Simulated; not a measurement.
# From PBEsol to G0W0: GeH/GeH (chair bilayer), part 2 of 2

Wanted: the gap of GeH/GeH (chair bilayer) with a many-body correction, and the time that it takes.

PBEsol, then G0W0 on it, plane waves, PAW. Known limits of the many-body steps: finite bands, screening cutoff and k mesh; no spin-orbit coupling in G0W0; screening cutoff under 40 eV in some runs.

So far. Step 2 (The PBEsol band structure): Over mesh and path the gap is 1.084 eV, direct, at k = Γ. The program's warnings for this run: xc potential rough in thin density. Step 3 (One-shot GW): Over 4 of 7 irreducible mesh points the G0W0 gap is 2.059 eV, direct, at k = Γ. The PBEsol gap of this run on the mesh is 1.084 eV. The two states that bound the G0W0 gap lie that far apart at the start, so the correction of the gap is 2.059 − 1.084 = +0.975 eV.

## Step 4: Spin-orbit coupling

This run has two-component orbitals with spin-orbit coupling.

This step: DFT, PBEsol with spin-orbit coupling, plane waves, PAW; PAW set soft_1.

Input file input.yaml:

```yaml
crystal:
  lattice:
    - [4.0028251011, 0.0, 0.0]
    - [-2.0014125505, 3.4665482244, 0.0]
    - [0.0, 0.0, 39.8]
  atoms:
    - { symbol: Ge, position: [0.3333333333, 0.6666666667, 0.4530991326] }
    - { symbol: Ge, position: [0.6666666667, 0.3333333333, 0.434800514] }
    - { symbol: H, position: [0.3333333333, 0.6666666667, 0.4918624217] }
    - { symbol: H, position: [0.6666666667, 0.3333333333, 0.3959434081] }
    - { symbol: Ge, position: [0.3333333333, 0.6666666667, 0.5651946197] }
    - { symbol: Ge, position: [0.0, 0.0, 0.5468925416] }
    - { symbol: H, position: [0.3333333333, 0.6666666667, 0.6040565919] }
    - { symbol: H, position: [0.0, 0.0, 0.5080985572] }
  periodic: [true, true, false]
kpoints:
  mp_grid: { grid: [6, 6, 1] }
  band_path:
    path: [[0.0, 0.0, 0.0], [0.5, 0.0, 0.0], [0.3333333333, 0.3333333333, 0.0]]
    npoints: 1
hamiltonian:
  xc: pbesol
  pseudopotentials: { kind: paw_fr, paw: { folder: soft_1 }, xc_functional: pbe }
scf:
  occupations: { method: fermi_dirac, width: 0.02 }
  n_extra_bands: 12
magnetization:
  noncollinear: true
  spin_orbit: true
output:
  eigenvalues: true
  write_density: true
  write_potential: true
  elf: true
  volumetric_format: npy
```

The run is started by

```
$ dft run input.yaml --threads 4 --pin off --max-ram 17510MiB --backend cpu --events-out ev --progress --plain --runs-dir out
```

Numbers of over 12 decimals in the logs are rounded to 6 here.

Output:

```text
[...]
non-collinear run that drives no moment, with spin-orbit: no starting moment large enough to seed its density (crystal.atoms[].spin), no starting occupations that ask for one, no magnetisation constraint and no magnetic field, so the semilocal B_xc is pinned to zero
Crystal: 8 atoms, lattice volume = 552.264 Å³
Basis set: ecut = 420 eV, 10897 PW (Γ)
Bands: 72, of which v1, the nominal top of the filled ones, is band 60 counted from 1 (59 counted from 0)
Symmetry: 6 space group operations + 6 with time reversal
[...]
k-points: 7 of 36 (time reversal used)
Projection manifold: j_resolved (fully-relativistic pseudo-atomic orbitals)
[...]
SCF iter   1: F=—  HF=-17076.870030 eV  |F-HF|=—  |Δ(HF+E_count)|=         —  Δρ=2.64e-2  dr2=3.20e0  dr2_m=0.00e0 (ungated)  ethr=3.10e-3  |M|=0.00e0 ∫|m|=0.00e0 μB  |m|>n=0.0e0 m-floor=0.0e0 τ_xc=0.0e0  β_m=0.30  ⟨swp⟩=10.3  Hψ=2767  notcnv=0
[...]
spin=Noncollinear: Resta preconditioning applied to the charge; magnetization (m_x, m_y, m_z) channels mix plain (no charge-response kernel on spin).
SCF iter   2: F=—  HF=-17076.342893 eV  |F-HF|=—  |Δ(HF+E_count)|=   5.27e-1  Δρ=1.75e-2  dr2=1.43e0  dr2_m=0.00e0 (ungated)  ethr=3.10e-3  |M|=0.00e0 ∫|m|=0.00e0 μB  |m|>n=0.0e0 m-floor=0.0e0 τ_xc=0.0e0  β_m=0.60  ⟨swp⟩=1.9  Hψ=613  notcnv=0  defer=38
[...]
SCF iter  10: F=-17075.949092 eV  HF=-17075.949092 eV  |F-HF|=1.07e-8  |Δ(HF+E_count)|=   1.32e-7  Δρ=8.89e-7  dr2=5.41e-9  dr2_m=0.00e0 (ungated)  ethr=1.67e-10  |M|=0.00e0 ∫|m|=0.00e0 μB  |m|>n=0.0e0 m-floor=0.0e0 τ_xc=0.0e0  ⟨swp⟩=20.9  Hψ=2459  notcnv=0
SCF 1 converged in 10 iterations: F = -17075.949092 eV  dr2 = 5.41e-9
[...]
SCF converged after 10 iterations
Magnetization: |M| = 0.0000 μB,  M = (+0.0000, +0.0000, +0.0000) μB
Absolute magnetization: 0.0000 μB (∫|m|)
  site 0: m = (+0.0000, +0.0000, +0.0000) μB, |m| = 0.0000 μB  (R = 0.64 Å)
  site 1: m = (+0.0000, +0.0000, +0.0000) μB, |m| = 0.0000 μB  (R = 0.64 Å)
  site 2: m = (+0.0000, +0.0000, +0.0000) μB, |m| = 0.0000 μB  (R = 0.64 Å)
  site 3: m = (+0.0000, +0.0000, +0.0000) μB, |m| = 0.0000 μB  (R = 0.64 Å)
  site 4: m = (+0.0000, +0.0000, +0.0000) μB, |m| = 0.0000 μB  (R = 0.64 Å)
  site 5: m = (+0.0000, +0.0000, +0.0000) μB, |m| = 0.0000 μB  (R = 0.64 Å)
  site 6: m = (+0.0000, +0.0000, +0.0000) μB, |m| = 0.0000 μB  (R = 0.64 Å)
  site 7: m = (+0.0000, +0.0000, +0.0000) μB, |m| = 0.0000 μB  (R = 0.64 Å)
Free energy (F): -17075.949092 eV
[...]
Internal energy: -17075.949092 eV  (E = F + TS)
E sigma→0 (E₀):  -17075.949092 eV
Fermi energy:    -4.239226 eV
[...]
--- Band table (eV; the first three rows and the last of 7) ---
  k-point 0: bands = [... 56 lower, -4.8292, -4.8292, -4.7335, -4.7335, -3.7452, -3.7452, -3.4372, -3.4372, ... 8 higher]
  k-point 1: bands = [... 56 lower, -5.4834, -5.4831, -5.3604, -5.3595, -2.4309, -2.4282, -2.3145, -2.3141, ... 8 higher]
  k-point 2: bands = [... 56 lower, -6.2406, -6.2395, -6.1025, -6.1014, -2.9398, -2.9371, -2.6319, -2.6300, ... 8 higher]
  k-point 6: bands = [... 56 lower, -7.7561, -7.7372, -7.5145, -7.5136, -1.2734, -1.2617, -1.0966, -1.0928, ... 8 higher]
  ° read free of the cell's end (the report's vacuum.weakly_bound_levels)
```

Run time: 46 s. Hardware: 4 threads of Arm Neoverse V1, shared host; peak memory 2.9 GiB; 3 min of CPU time.

This step gave:

* gap: 0.9883 eV
* valence top at: Γ
* conduction bottom at: Γ
* least direct gap: 0.9883 eV
* cell height: 39.8 Å
* thickness between outer atoms: 8.283 Å
* ionisation potential (top face): 4.703 eV
* electron affinity (top face): 3.715 eV

Over mesh and listed points the gap is 0.988 eV, direct, at k = Γ. PBEsol+SOC against PBEsol: 0.988 − 1.084 = −0.096 eV, with the same mesh, set of files (read in its fully relativistic form for the spin-orbit run) and cutoff, and both edges at the same k points. The spin-orbit run sees mesh and listed points alone, so its gap is an upper bound: the coupling can move an edge off these points, the more so as this crystal has no centre of inversion, and the change over the zone, its sign included where it is small, is not known. The program's warnings for this run: xc potential rough in thin density.

## Step 5: Side by side

Each gap is the least one over the points named; times are wall times on shared hosts, not benchmarks. A G0W0 time includes the run's own self-consistent start. Runs with listed points see these and the mesh alone, so an edge that moves elsewhere is missed. Rows marked * are further runs, not shown as steps, whose inputs differ from the G0W0 step on the same start in the columns given; solver thresholds can differ too. Rows marked ? have an edge level that the program doubts.

```
        level   mesh       files, cutoff  bands summed, screening                          points  gap (eV)  valence top  conduction bottom  least direct gap (eV)     time
       PBEsol  6×6×1  soft_1 PAW, 420 eV                        -                   mesh and path     1.084            Γ                  Γ                  1.084     12 s
   PBEsol+SOC  6×6×1  soft_1 PAW, 420 eV                        -          mesh and listed points     0.988            Γ                  Γ                  0.988     46 s
G0W0@PBEsol*?  6×6×1  soft_1 PAW, 420 eV               236, 30 eV  4 of 7 irreducible mesh points     1.894            Γ                  Γ                  1.894  1.9 min
  G0W0@PBEsol  6×6×1  soft_1 PAW, 420 eV               541, 55 eV  4 of 7 irreducible mesh points     2.059            Γ                  Γ                  2.059  9.6 min
```

## Step 6: Results

```json
{
  "PBEsol gap over mesh and path": "1.084 eV, direct, at k = Γ",
  "G0W0@PBEsol gap over 4 of 7 irreducible mesh points": "2.059 eV, direct, at k = Γ",
  "PBEsol+SOC gap over mesh and listed points": "0.988 eV",
  "GW settings": "6×6×1 mesh, 511 empty bands, screening to 55 eV, PAW set soft_1 files",
  "known limits": "finite bands, screening cutoff and k mesh; no spin-orbit coupling in G0W0; screening cutoff under 40 eV in some runs"
}
```

What this shows: Over 4 of 7 irreducible mesh points the G0W0 gap is 2.059 eV, direct, at k = Γ. The PBEsol gap of this run on the mesh is 1.084 eV. The two states that bound the G0W0 gap lie that far apart at the start, so the correction of the gap is 2.059 − 1.084 = +0.975 eV. The valence state moves by −5.085 − (−4.831) = −0.254 eV and the conduction state by −3.026 − (−3.747) = +0.721 eV, on the run's own scale; how far single levels stand from their limit in bands is not shown. Both edges that PBEsol shows over mesh and path lie at k points where levels were corrected. Levels at other points were not corrected, so a lower G0W0 gap elsewhere in the zone is not ruled out. From 236 bands and 30 eV to 541 bands and 55 eV the gap moves by 2.059 − 1.894 = +0.165 eV; bands and screening cutoff rise together, so their parts are not told apart. Two runs can't test a law of convergence, so the limit is not known. PBEsol+SOC against PBEsol: 0.988 − 1.084 = −0.096 eV, with the same mesh, set of files (read in its fully relativistic form for the spin-orbit run) and cutoff, and both edges at the same k points. The spin-orbit run sees mesh and listed points alone, so its gap is an upper bound: the coupling can move an edge off these points, the more so as this crystal has no centre of inversion, and the change over the zone, its sign included where it is small, is not known. What spin-orbit coupling does to the G0W0 levels was not computed, so no sum with the G0W0 gap is formed. The G0W0 runs are scalar-relativistic. No pair of G0W0 runs that differ in the mesh alone is shown (6×6×1 is a supercell whose nearest images lie 24 Å apart), so the error from the mesh is not known here. G0W0 is shown with one set of atomic data (soft_1 PAW), so the error from the files is not known here. A screening cutoff under 40 eV is crude: G0W0@PBEsol with 236 bands at 30 eV.

[Paths, hosts, dates, memory and timing lines, banners, echoed tables and standing remarks are left out of the program output.]

[Logs are printed without paths, hosts, clocks, repeated set-up lines and the standing remarks that a program may print on its own settings, such as how far it seeks lower states.]

[Runs of the session that timed out or met a known fault of the program may be left out.]

[Cells called generated may have been cut or substituted from an entry of the Crystallography Open Database or the Materials Project.]

[Hosts, paths, dates, database ids (printed as entryN), source tags and the programs' standing remarks are cut or masked in the printed files.]
